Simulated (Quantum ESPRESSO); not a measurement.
# 2H-WSeTe, 1 layer: a series in the field along the normal, part 3 of 4

What law, if any, do the results for 2H-WSeTe, 1 layer follow against the field along the normal?

Quantum ESPRESSO 7.5; plane-wave DFT, PBE, GBRV ultrasoft pseudopotentials.

So far. Step 2 (Relaxing cell and ions of the reference):  The last row is no step: it is a fresh SCF in the final cell with a new plane-wave basis, +1 meV from the row before.

### Step 5. Band structure, 0 V/Å

Bands along a path place the edges.

The input, m0.bands.in:

```
&control
  prefix = 'm0.bands'
  outdir = './out'
  pseudo_dir = './pseudo'
  calculation = 'bands'
  tefield = .true.
  dipfield = .true.
/
&system
  ibrav = 0
  nat = 3
  ntyp = 3
  ecutwfc = 40
  ecutrho = 200
  occupations = 'smearing'
  smearing = 'fd'
  degauss = 0.002
  edir = 3
  emaxpos = 0.97
  eopreg = 0.04
  eamp = 0.0
  nbnd = 19
/
&electrons
  conv_thr = 1e-07
  mixing_beta = 0.4
  electron_maxstep = 120
  mixing_mode = 'local-TF'
/
ATOMIC_SPECIES
  Te  127.6000  te_pbe_v1.uspp.F.UPF
  W   183.8400  w_pbe_v1.2.uspp.F.UPF
  Se  78.9710  se_pbe_v1.uspp.F.UPF
CELL_PARAMETERS angstrom
  3.40173781800000 0.00000000000000 0.00000000000000
  -1.70086890900000 2.94599136800000 0.00000000000000
  0.00000000000000 0.00000000000000 20.85754675600000
ATOMIC_POSITIONS crystal
  Te  0.333333333300 0.666666666700 0.415599575900
  W   0.000000000000 0.000000000000 0.506238559400
  Se  0.333333333300 0.666666666700 0.584354338400
K_POINTS crystal_b
4
  0.0000000000 0.0000000000 0.0000000000 10
  0.5000000000 0.0000000000 0.0000000000 10
  0.3333333333 0.3333333333 0.0000000000 10
  0.0000000000 0.0000000000 0.0000000000 1
```

On the command line:

```console
cp -r out/m0.scf.save out/m0.bands.save
cp out/m0.scf.xml out/m0.bands.xml
OMP_NUM_THREADS=1 mpirun -n 4 pw.x -nk 4 -in m0.bands.in > m0.bands.out
```

What it wrote:

```text
[banner, memory and clock lines left out]
Program PWSCF v.7.5 starts

          URL

     Presently no symmetry can be used with electric field

     Atomic positions and unit cell read from directory:
     ./out/m0.bands.save/

     G-vector sticks info

     bravais-lattice index     =            0
     lattice parameter (alat)  =       6.4284  a.u.
     unit-cell volume          =    1410.5619 (a.u.)^3
     number of atoms/cell      =            3
     number of atomic types    =            3
     number of electrons       =        26.00
     number of Kohn-Sham states=           19
     kinetic-energy cutoff     =      40.0000  Ry
     charge density cutoff     =     200.0000  Ry
     Exchange-correlation= SLA  PW   PBE  PBE
                           (   1   4   3   4   0   0   0)

     celldm(1)=   6.428353  celldm(2)=   0.000000  celldm(3)=   0.000000
     celldm(4)=   0.000000  celldm(5)=   0.000000  celldm(6)=   0.000000

     crystal axes: (cart. coord. in units of alat)
               a(1) = (   1.000000   0.000000   0.000000 )
               a(2) = (  -0.500000   0.866025   0.000000 )
               a(3) = (   0.000000   0.000000   6.131439 )

     reciprocal axes: (cart. coord. in units 2 pi/alat)
               b(1) = (  1.000000  0.577350 -0.000000 )
               b(2) = (  0.000000  1.154701  0.000000 )
               b(3) = (  0.000000 -0.000000  0.163094 )

     PseudoPot. # 1 for Te read from file:
     ./pseudo/te_pbe_v1.uspp.F.UPF
     Pseudo is Ultrasoft + core correction, Zval =  6.0
     Generated by new atomic code, or converted to UPF format
     Using radial grid of  891 points,  5 beta functions with:
                l(1) =   0
                l(2) =   0
                l(3) =   1
                l(4) =   1
                l(5) =   2
     Q(r) pseudized with  6 coefficients,  rinner =    1.800   1.800   1.800
                                                       1.800   1.800

     PseudoPot. # 2 for W  read from file:
     ./pseudo/w_pbe_v1.2.uspp.F.UPF
     Pseudo is Ultrasoft + core correction, Zval = 14.0
     Generated by new atomic code, or converted to UPF format
     Using radial grid of  923 points,  8 beta functions with:
                l(1) =   0
                l(2) =   0
                l(3) =   0
                l(4) =   1
                l(5) =   1
                l(6) =   2
                l(7) =   2
                l(8) =   3
     Q(r) pseudized with  6 coefficients,  rinner =    1.350   1.350   1.350
                                                       1.350   1.350   1.350
                                                       1.350

     PseudoPot. # 3 for Se read from file:
     ./pseudo/se_pbe_v1.uspp.F.UPF
     Pseudo is Ultrasoft + core correction, Zval =  6.0
     Generated by new atomic code, or converted to UPF format
     Using radial grid of  877 points,  6 beta functions with:
                l(1) =   0
                l(2) =   0
                l(3) =   1
                l(4) =   1
                l(5) =   2
                l(6) =   2
     Q(r) pseudized with  8 coefficients,  rinner =    1.300   1.300   1.300
                                                       1.300   1.300

     atomic species   valence    mass     pseudopotential
     Te                6.00   127.60000     Te( 1.00)
     W                14.00   183.84000     W ( 1.00)
     Se                6.00    78.97100     Se( 1.00)

     No symmetry found

   Cartesian axes

     site n.     atom                  positions (alat units)
         1        Te     tau(   1) = (  -0.0000000   0.5773503   2.5482233  )
         2        W      tau(   2) = (   0.0000000   0.0000000   3.1039707  )
         3        Se     tau(   3) = (  -0.0000000   0.5773503   3.5829328  )

     number of k points=    31  Fermi-Dirac smearing, width (Ry)=  0.0020
                       cart. coord. in units 2pi/alat
        k(    1) = (   0.0000000   0.0000000   0.0000000), wk =   0.0645161
        k(    2) = (   0.0500000   0.0288675   0.0000000), wk =   0.0645161
        k(    3) = (   0.1000000   0.0577350   0.0000000), wk =   0.0645161
        k(    4) = (   0.1500000   0.0866025   0.0000000), wk =   0.0645161
        k(    5) = (   0.2000000   0.1154701   0.0000000), wk =   0.0645161
        k(    6) = (   0.2500000   0.1443376   0.0000000), wk =   0.0645161
        k(    7) = (   0.3000000   0.1732051   0.0000000), wk =   0.0645161
        k(    8) = (   0.3500000   0.2020726   0.0000000), wk =   0.0645161
        k(    9) = (   0.4000000   0.2309401   0.0000000), wk =   0.0645161
        k(   10) = (   0.4500000   0.2598076   0.0000000), wk =   0.0645161
        k(   11) = (   0.5000000   0.2886751   0.0000000), wk =   0.0645161
        k(   12) = (   0.4833333   0.3175426   0.0000000), wk =   0.0645161
        k(   13) = (   0.4666667   0.3464102   0.0000000), wk =   0.0645161
        k(   14) = (   0.4500000   0.3752777   0.0000000), wk =   0.0645161
        k(   15) = (   0.4333333   0.4041452   0.0000000), wk =   0.0645161
        k(   16) = (   0.4166667   0.4330127   0.0000000), wk =   0.0645161
        k(   17) = (   0.4000000   0.4618802   0.0000000), wk =   0.0645161
        k(   18) = (   0.3833333   0.4907477   0.0000000), wk =   0.0645161
        k(   19) = (   0.3666667   0.5196152   0.0000000), wk =   0.0645161
        k(   20) = (   0.3500000   0.5484828   0.0000000), wk =   0.0645161
        k(   21) = (   0.3333333   0.5773503   0.0000000), wk =   0.0645161
        k(   22) = (   0.3000000   0.5196152   0.0000000), wk =   0.0645161
        k(   23) = (   0.2666667   0.4618802   0.0000000), wk =   0.0645161
        k(   24) = (   0.2333333   0.4041452   0.0000000), wk =   0.0645161
        k(   25) = (   0.2000000   0.3464102   0.0000000), wk =   0.0645161
        k(   26) = (   0.1666667   0.2886751   0.0000000), wk =   0.0645161
        k(   27) = (   0.1333333   0.2309401   0.0000000), wk =   0.0645161
        k(   28) = (   0.1000000   0.1732051   0.0000000), wk =   0.0645161
        k(   29) = (   0.0666667   0.1154701   0.0000000), wk =   0.0645161
        k(   30) = (   0.0333333   0.0577350   0.0000000), wk =   0.0645161
        k(   31) = (   0.0000000   0.0000000   0.0000000), wk =   0.0645161

     Dense  grid:    67395 G-vectors     FFT dimensions: (  30,  30, 180)

     Smooth grid:    48105 G-vectors     FFT dimensions: (  25,  25, 160)

     The potential is recalculated from file :
     ./out/m0.bands.save/charge-density

     negative rho (up, down):  6.864E-02 0.000E+00

     Adding external electric field

     Computed dipole along edir(3) :
        Dipole               -0.0764 Ry au,         -0.1942 Debye
        Dipole field         -0.0007 Ry au,

        Potential amp.        0.0515 Ry
        Total length         37.8384 bohr

     Starting wfcs are   21 randomized atomic wfcs

     Band Structure Calculation
     Davidson diagonalization with overlap

     ethr =  3.85E-10,  avg # of iterations = 64.3

     End of band structure calculation

          k = 0.0000 0.0000 0.0000 (  6067 PWs)   bands (ev):

   -73.8410 -38.0739 -37.9672 -37.9672 -13.9607 -12.5212  -5.7879  -2.2249
    -2.0182  -2.0182  -0.6380  -0.6380  -0.1296   3.0588   3.0588   3.7941
     3.7941   3.8402   4.6724

          k = 0.0500 0.0289 0.0000 (  6069 PWs)   bands (ev):

   -73.8408 -38.0734 -37.9711 -37.9682 -13.9279 -12.4939  -5.7423  -2.3345
    -2.0264  -1.9961  -0.7027  -0.6872  -0.1202   2.9347   3.0830   3.5113
     3.7541   3.9565   4.7418

          k = 0.1000 0.0577 0.0000 (  6057 PWs)   bands (ev):

   -73.8404 -38.0711 -37.9825 -37.9708 -13.8316 -12.4120  -5.6082  -2.5999
    -2.1111  -1.9398  -0.8668  -0.8102  -0.1313   2.6822   3.0314   3.0928
     3.7020   4.1080   4.8801

          k = 0.1500 0.0866 0.0000 (  6065 PWs)   bands (ev):

   -73.8397 -38.0679 -38.0003 -37.9751 -13.6785 -12.2759  -5.3950  -2.9683
    -2.3147  -1.8861  -1.0897  -0.9396  -0.2223   2.3414   2.7122   2.9719
     3.7640   4.3222   5.0987

          k = 0.2000 0.1155 0.0000 (  6087 PWs)   bands (ev):

   -73.8389 -38.0639 -38.0226 -37.9805 -13.4797 -12.0866  -5.1229  -3.4037
    -2.6544  -1.9021  -1.3336  -0.9828  -0.4083   1.9874   2.7096   2.7611
     3.9095   4.6032   5.3966

          k = 0.2500 0.1443 0.0000 (  6065 PWs)   bands (ev):

   -73.8379 -38.0591 -38.0470 -37.9863 -13.2517 -11.8470  -4.8422  -3.8553
    -3.1189  -2.0177  -1.5500  -0.8994  -0.6463   1.8116   2.5540   2.8711
     4.0580   4.9399   5.7589

          k = 0.3000 0.1732 0.0000 (  6031 PWs)   bands (ev):

   -73.8369 -38.0710 -38.0541 -37.9921 -13.0153 -11.5644  -4.7624  -4.1416
    -3.6313  -2.1808  -1.7127  -0.8534  -0.7468   1.8109   2.4005   3.1082
     4.1750   5.2888   5.9947

          k = 0.3500 0.2021 0.0000 (  6025 PWs)   bands (ev):

   -73.8361 -38.0927 -38.0499 -37.9975 -12.7946 -11.2561  -5.1323  -4.2060
    -3.9331  -2.3387  -1.8185  -0.9545  -0.5916   1.9250   2.3203   3.3477
     4.2531   5.2930   5.8800

          k = 0.4000 0.2309 0.0000 (  6014 PWs)   bands (ev):

   -73.8354 -38.1098 -38.0466 -38.0016 -12.6139 -10.9578  -5.5914  -4.5378
    -3.8192  -2.4638  -1.8725  -0.9280  -0.4720   2.1001   2.3068   3.5039
     4.2975   4.7176   6.1237

          k = 0.4500 0.2598 0.0000 (  6020 PWs)   bands (ev):

   -73.8350 -38.1208 -38.0447 -38.0043 -12.4950 -10.7291  -5.9421  -4.7668
    -3.7406  -2.5430  -1.8922  -0.8314  -0.4016   2.2917   2.3268   3.4619
     4.3114   4.3179   6.3734

          k = 0.5000 0.2887 0.0000 (  5994 PWs)   bands (ev):

   -73.8348 -38.1244 -38.0438 -38.0051 -12.4534 -10.6411  -6.0743  -4.8453
    -3.7182  -2.5700  -1.8966  -0.7781  -0.3790   2.3399   2.3980   3.3485
     4.2138   4.3235   6.5243

          k = 0.4833 0.3175 0.0000 (  5996 PWs)   bands (ev):

   -73.8348 -38.1239 -38.0437 -38.0061 -12.4494 -10.6340  -6.0595  -4.8425
    -3.7132  -2.5940  -1.8918  -0.9076  -0.3262   2.3127   2.4414   3.3629
     4.1122   4.3688   6.6497

          k = 0.4667 0.3464 0.0000 (  5990 PWs)   bands (ev):

   -73.8347 -38.1223 -38.0435 -38.0093 -12.4376 -10.6129  -6.0155  -4.8347
    -3.6987  -2.6602  -1.8807  -1.1980  -0.2506   2.2737   2.5202   3.4056
     3.8950   4.4628   6.9118

          k = 0.4500 0.3753 0.0000 (  5988 PWs)   bands (ev):

   -73.8347 -38.1198 -38.0430 -38.0144 -12.4190 -10.5789  -5.9431  -4.8241
    -3.6769  -2.7543  -1.8701  -1.5683  -0.1951   2.2258   2.6091   3.4485
     3.6816   4.5835   7.0856

          k = 0.4333 0.4041 0.0000 (  5986 PWs)   bands (ev):

   -73.8346 -38.1162 -38.0424 -38.0212 -12.3947 -10.5338  -5.8438  -4.8144
    -3.6516  -2.8604  -1.9812  -1.8642  -0.1535   2.1592   2.6930   3.3237
     3.7000   4.7102   7.1945

          k = 0.4167 0.4330 0.0000 (  5986 PWs)   bands (ev):

   -73.8344 -38.1118 -38.0418 -38.0293 -12.3666 -10.4803  -5.7199  -4.8097
    -3.6298  -2.9636  -2.4006  -1.8693  -0.1141   2.0689   2.7453   3.1633
     3.8631   4.8261   7.2361

          k = 0.4000 0.4619 0.0000 (  5996 PWs)   bands (ev):

   -73.8343 -38.1067 -38.0412 -38.0385 -12.3371 -10.4224  -5.5751  -4.8143
    -3.6268  -3.0534  -2.7909  -1.8843  -0.0676   1.9591   2.7152   3.1186
     4.0688   4.9189   7.0123

          k = 0.3833 0.4907 0.0000 (  6010 PWs)   bands (ev):

   -73.8342 -38.1009 -38.0480 -38.0408 -12.3087 -10.3648  -5.4156  -4.8309
    -3.6829  -3.1428  -3.0705  -1.9079  -0.0104   1.8401   2.6250   3.1778
     4.2928   4.9774   6.6276

          k = 0.3667 0.5196 0.0000 (  6026 PWs)   bands (ev):

   -73.8341 -38.0947 -38.0575 -38.0404 -12.2846 -10.3141  -5.2525  -4.8597
    -3.8437  -3.2571  -3.1427  -1.9356   0.0532   1.7273   2.5427   3.2674
     4.5147   4.9904   6.2730

          k = 0.3500 0.5485 0.0000 (  6026 PWs)   bands (ev):

   -73.8341 -38.0888 -38.0655 -38.0401 -12.2678 -10.2776  -5.1082  -4.9005
    -4.0251  -3.2901  -3.1650  -1.9594   0.1084   1.6417   2.4925   3.3464
     4.7059   4.9513   6.0247

          k = 0.3333 0.5774 0.0000 (  6018 PWs)   bands (ev):

   -73.8340 -38.0857 -38.0692 -38.0400 -12.2616 -10.2636  -5.0349  -4.9351
    -4.1010  -3.2931  -3.1706  -1.9695   0.1319   1.6084   2.4769   3.3806
     4.8029   4.9018   5.9365

          k = 0.3000 0.5196 0.0000 (  6018 PWs)   bands (ev):

   -73.8341 -38.0925 -38.0588 -38.0405 -12.2917 -10.3325  -5.1695  -4.8478
    -3.8648  -3.3017  -3.1596  -1.9154   0.0321   1.7329   2.5182   3.2207
     4.6605   4.9873   6.2114

          k = 0.2667 0.4619 0.0000 (  5984 PWs)   bands (ev):

   -73.8345 -38.0963 -38.0427 -38.0423 -12.3910 -10.5496  -5.1947  -4.6536
    -3.5956  -3.2148  -3.1049  -1.7538  -0.1626   1.8945   2.5570   2.9559
     4.4406   5.2743   6.7693

          k = 0.2333 0.4041 0.0000 (  5991 PWs)   bands (ev):

   -73.8352 -38.0922 -38.0453 -38.0266 -12.5624 -10.8820  -5.0088  -4.3042
    -3.7374  -3.1236  -2.6567  -1.5374  -0.2943   1.7611   2.5407   2.8661
     4.2594   5.7796   6.5689

          k = 0.2000 0.3464 0.0000 (  6013 PWs)   bands (ev):

   -73.8360 -38.0792 -38.0498 -38.0116 -12.7943 -11.2609  -4.6721  -4.0887
    -3.7409  -3.0180  -2.1098  -1.3416  -0.3322   1.5603   2.4537   2.7876
     4.1778   5.9252   6.4187

          k = 0.1667 0.2887 0.0000 (  6039 PWs)   bands (ev):

   -73.8371 -38.0594 -38.0549 -37.9984 -13.0635 -11.6264  -4.5546  -4.1149
    -3.1779  -2.7993  -1.6356  -1.2164  -0.3416   1.5782   2.3819   2.6635
     4.1081   5.3587   6.1426

          k = 0.1333 0.2309 0.0000 (  6051 PWs)   bands (ev):

   -73.8383 -38.0608 -38.0343 -37.9873 -13.3396 -11.9428  -4.9166  -3.6409
    -2.7420  -2.3451  -1.4081  -1.0754  -0.3203   1.8242   2.4888   2.5624
     3.9780   4.8720   5.6399

          k = 0.1000 0.1732 0.0000 (  6077 PWs)   bands (ev):

   -73.8393 -38.0661 -38.0092 -37.9786 -13.5908 -12.1943  -5.2704  -3.1408
    -2.4279  -1.9363  -1.3015  -0.9201  -0.2251   2.2151   2.5493   2.8104
     3.7996   4.4739   5.2352

          k = 0.0667 0.1155 0.0000 (  6065 PWs)   bands (ev):

   -73.8402 -38.0702 -37.9872 -37.9723 -13.7899 -12.3756  -5.5498  -2.6979
    -2.1707  -1.9128  -0.9809  -0.8153  -0.1367   2.6122   2.8496   3.0859
     3.6807   4.1759   4.9405

          k = 0.0333 0.0577 0.0000 (  6073 PWs)   bands (ev):

   -73.8408 -38.0732 -37.9724 -37.9685 -13.9170 -12.4848  -5.7272  -2.3669
    -2.0355  -1.9868  -0.7262  -0.6997  -0.1185   2.9001   3.0871   3.4464
     3.7395   3.9776   4.7585

          k = 0.0000 0.0000 0.0000 (  6067 PWs)   bands (ev):

   -73.8410 -38.0739 -37.9672 -37.9672 -13.9607 -12.5212  -5.7879  -2.2249
    -2.0182  -2.0182  -0.6380  -0.6380  -0.1296   3.0588   3.0588   3.7941
     3.7941   3.8402   4.6724

     XML data file, pseudopotentials, collected wavefunctions

                                        0.00s GPU  (     606 calls)
```

The job ended after 15 s (4 MPI ranks of Intel Xeon Platinum 8488C (Sapphire Rapids), shared host; peak memory 0.38 GiB).

This step gave:

- valence top, on the run's zero: 0.1319 eV
- conduction bottom, on the run's zero: 1.560 eV
- gap by band count: 1.428 eV

Band numbers count within the set of bands kept for display. The electronic bands at the labelled points (eV, zero at the highest filled level of the SCF mesh; v1 is the highest filled band, c1 the lowest empty one):

```csv
point,v4,v3,v2,v1,c1,c2,c3,c4
Γ,-2.15,-0.77,-0.77,-0.26,2.93,2.93,3.66,3.66
halfway,-2.15,-1.68,-1.03,-0.78,1.68,2.42,2.74,3.93
M,-2.70,-2.03,-0.91,-0.51,2.21,2.27,3.22,4.08
halfway,-3.10,-2.53,-2.00,-0.25,1.94,2.61,3.03,3.73
K,-3.42,-3.30,-2.10,0.00,1.48,2.35,3.25,4.67
halfway,-2.93,-1.77,-1.35,-0.47,1.45,2.25,2.53,3.98
Γ,-2.15,-0.77,-0.77,-0.26,2.93,2.93,3.66,3.66
```

Along this path the valence top lies at K and the conduction bottom between K and Γ.

### Step 6. Self-consistent run, 0.05 V/Å

The input, m1.scf.in:

```
&control
  prefix = 'm1.scf'
  outdir = './out'
  pseudo_dir = './pseudo'
  calculation = 'scf'
  tprnfor = .true.
  tefield = .true.
  dipfield = .true.
/
&system
  ibrav = 0
  nat = 3
  ntyp = 3
  ecutwfc = 40
  ecutrho = 200
  occupations = 'smearing'
  smearing = 'fd'
  degauss = 0.002
  edir = 3
  emaxpos = 0.97
  eopreg = 0.04
  eamp = 0.00097235
  nbnd = 19
/
&electrons
  conv_thr = 1e-09
  mixing_beta = 0.4
  electron_maxstep = 120
  mixing_mode = 'plain'
  startingpot = 'file'
/
ATOMIC_SPECIES
  Te  127.6000  te_pbe_v1.uspp.F.UPF
  W   183.8400  w_pbe_v1.2.uspp.F.UPF
  Se  78.9710  se_pbe_v1.uspp.F.UPF
CELL_PARAMETERS angstrom
  3.40173781800000 0.00000000000000 0.00000000000000
  -1.70086890900000 2.94599136800000 0.00000000000000
  0.00000000000000 0.00000000000000 20.85754675600000
ATOMIC_POSITIONS crystal
  Te  0.333333333300 0.666666666700 0.415599575900
  W   0.000000000000 0.000000000000 0.506238559400
  Se  0.333333333300 0.666666666700 0.584354338400
K_POINTS automatic
  12 12 1 0 0 0
```

On the command line:

```console
cp -r out/m0.scf.save out/m1.scf.save
OMP_NUM_THREADS=1 mpirun -n 4 pw.x -nk 4 -in m1.scf.in > m1.scf.out
```

What it wrote:

```text
[banner, memory and clock lines left out]
Program PWSCF v.7.5 starts
[...]
number of electrons       =        26.00
     number of Kohn-Sham states=           19
     kinetic-energy cutoff     =      40.0000  Ry
     charge density cutoff     =     200.0000  Ry
[...]
number of k points=    74  Fermi-Dirac smearing, width (Ry)=  0.0020
[...]
Dense  grid:    67395 G-vectors     FFT dimensions: (  30,  30, 180)
[...]
The initial density is read from file :
[...]
negative rho (up, down):  6.864E-02 0.000E+00
[...]
Starting wfcs are   21 randomized atomic wfcs
[...]
negative rho (up, down):  6.869E-02 0.000E+00
[...]
estimated scf accuracy    <       0.00319238 Ry
[...]
negative rho (up, down):  6.870E-02 0.000E+00
[...]
estimated scf accuracy    <       0.04531950 Ry
[...]
negative rho (up, down):  6.870E-02 0.000E+00
[...]
estimated scf accuracy    <       0.00001454 Ry
[...]
negative rho (up, down):  6.869E-02 0.000E+00
[...]
estimated scf accuracy    <       0.00000440 Ry
[...]
negative rho (up, down):  6.866E-02 0.000E+00
[...]
estimated scf accuracy    <       0.00000033 Ry
[...]
negative rho (up, down):  6.865E-02 0.000E+00
[...]
estimated scf accuracy    <       0.00000005 Ry
[...]
negative rho (up, down):  6.864E-02 0.000E+00
[...]
estimated scf accuracy    <          2.7E-09 Ry
[...]
negative rho (up, down):  6.864E-02 0.000E+00
[...]
Computed dipole along edir(3) :
        Dipole               -0.0451 Ry au,         -0.1146 Debye
        Dipole field         -0.0004 Ry au,
        E field amplitude [Ha a.u.]:  9.7235E-04
        Potential amp.        0.1040 Ry
        Total length         37.8384 bohr
[...]
the Fermi energy is     0.8046 ev
!    total energy              =    -229.29495589 Ry
     estimated scf accuracy    <          1.5E-10 Ry
     smearing contrib. (-TS)   =      -0.00000000 Ry
     internal energy E=F+TS    =    -229.29495589 Ry
[...]
one-electron contribution =    -990.45756918 Ry
     hartree contribution      =     495.58108755 Ry
     xc contribution           =     -85.45364815 Ry
     ewald contribution        =     351.03506808 Ry
     electric field correction =       0.00010581 Ry
     convergence has been achieved in   8 iterations
     negative rho (up, down):  6.864E-02 0.000E+00
[...]
Total force =     0.007340     Total SCF correction =     0.000012
[...]
```

The job ended after 31 s (4 MPI ranks; peak memory 0.96 GiB; 2.1 min of CPU time).

This step gave:

| Property | Result |
| --- | --- |
| free energy | -3119.7168 eV |
| Fermi energy | 0.8046 eV |
| dipole along the normal | -0.02386 e·Å |
| valence top, on the run's zero | 0.1339 eV |
| conduction bottom, on the run's zero | 1.579 eV |
| gap by band count | 1.445 eV |

(Continued in part 4 of 4.)

[Logs are printed without paths, hosts, clocks, repeated set-up lines and the standing remarks that a program may print on its own settings, such as how far it seeks lower states.]

[Hosts, paths, dates, database ids (printed as entryN), source tags and the programs' standing remarks are cut or masked in the printed files.]

[Maps of the electrostatic potential energy from the unnamed code leave out the sawtooth potential of an applied field or a dipole correction, so their vacuum need not be flat; planar profiles and work functions include it.]
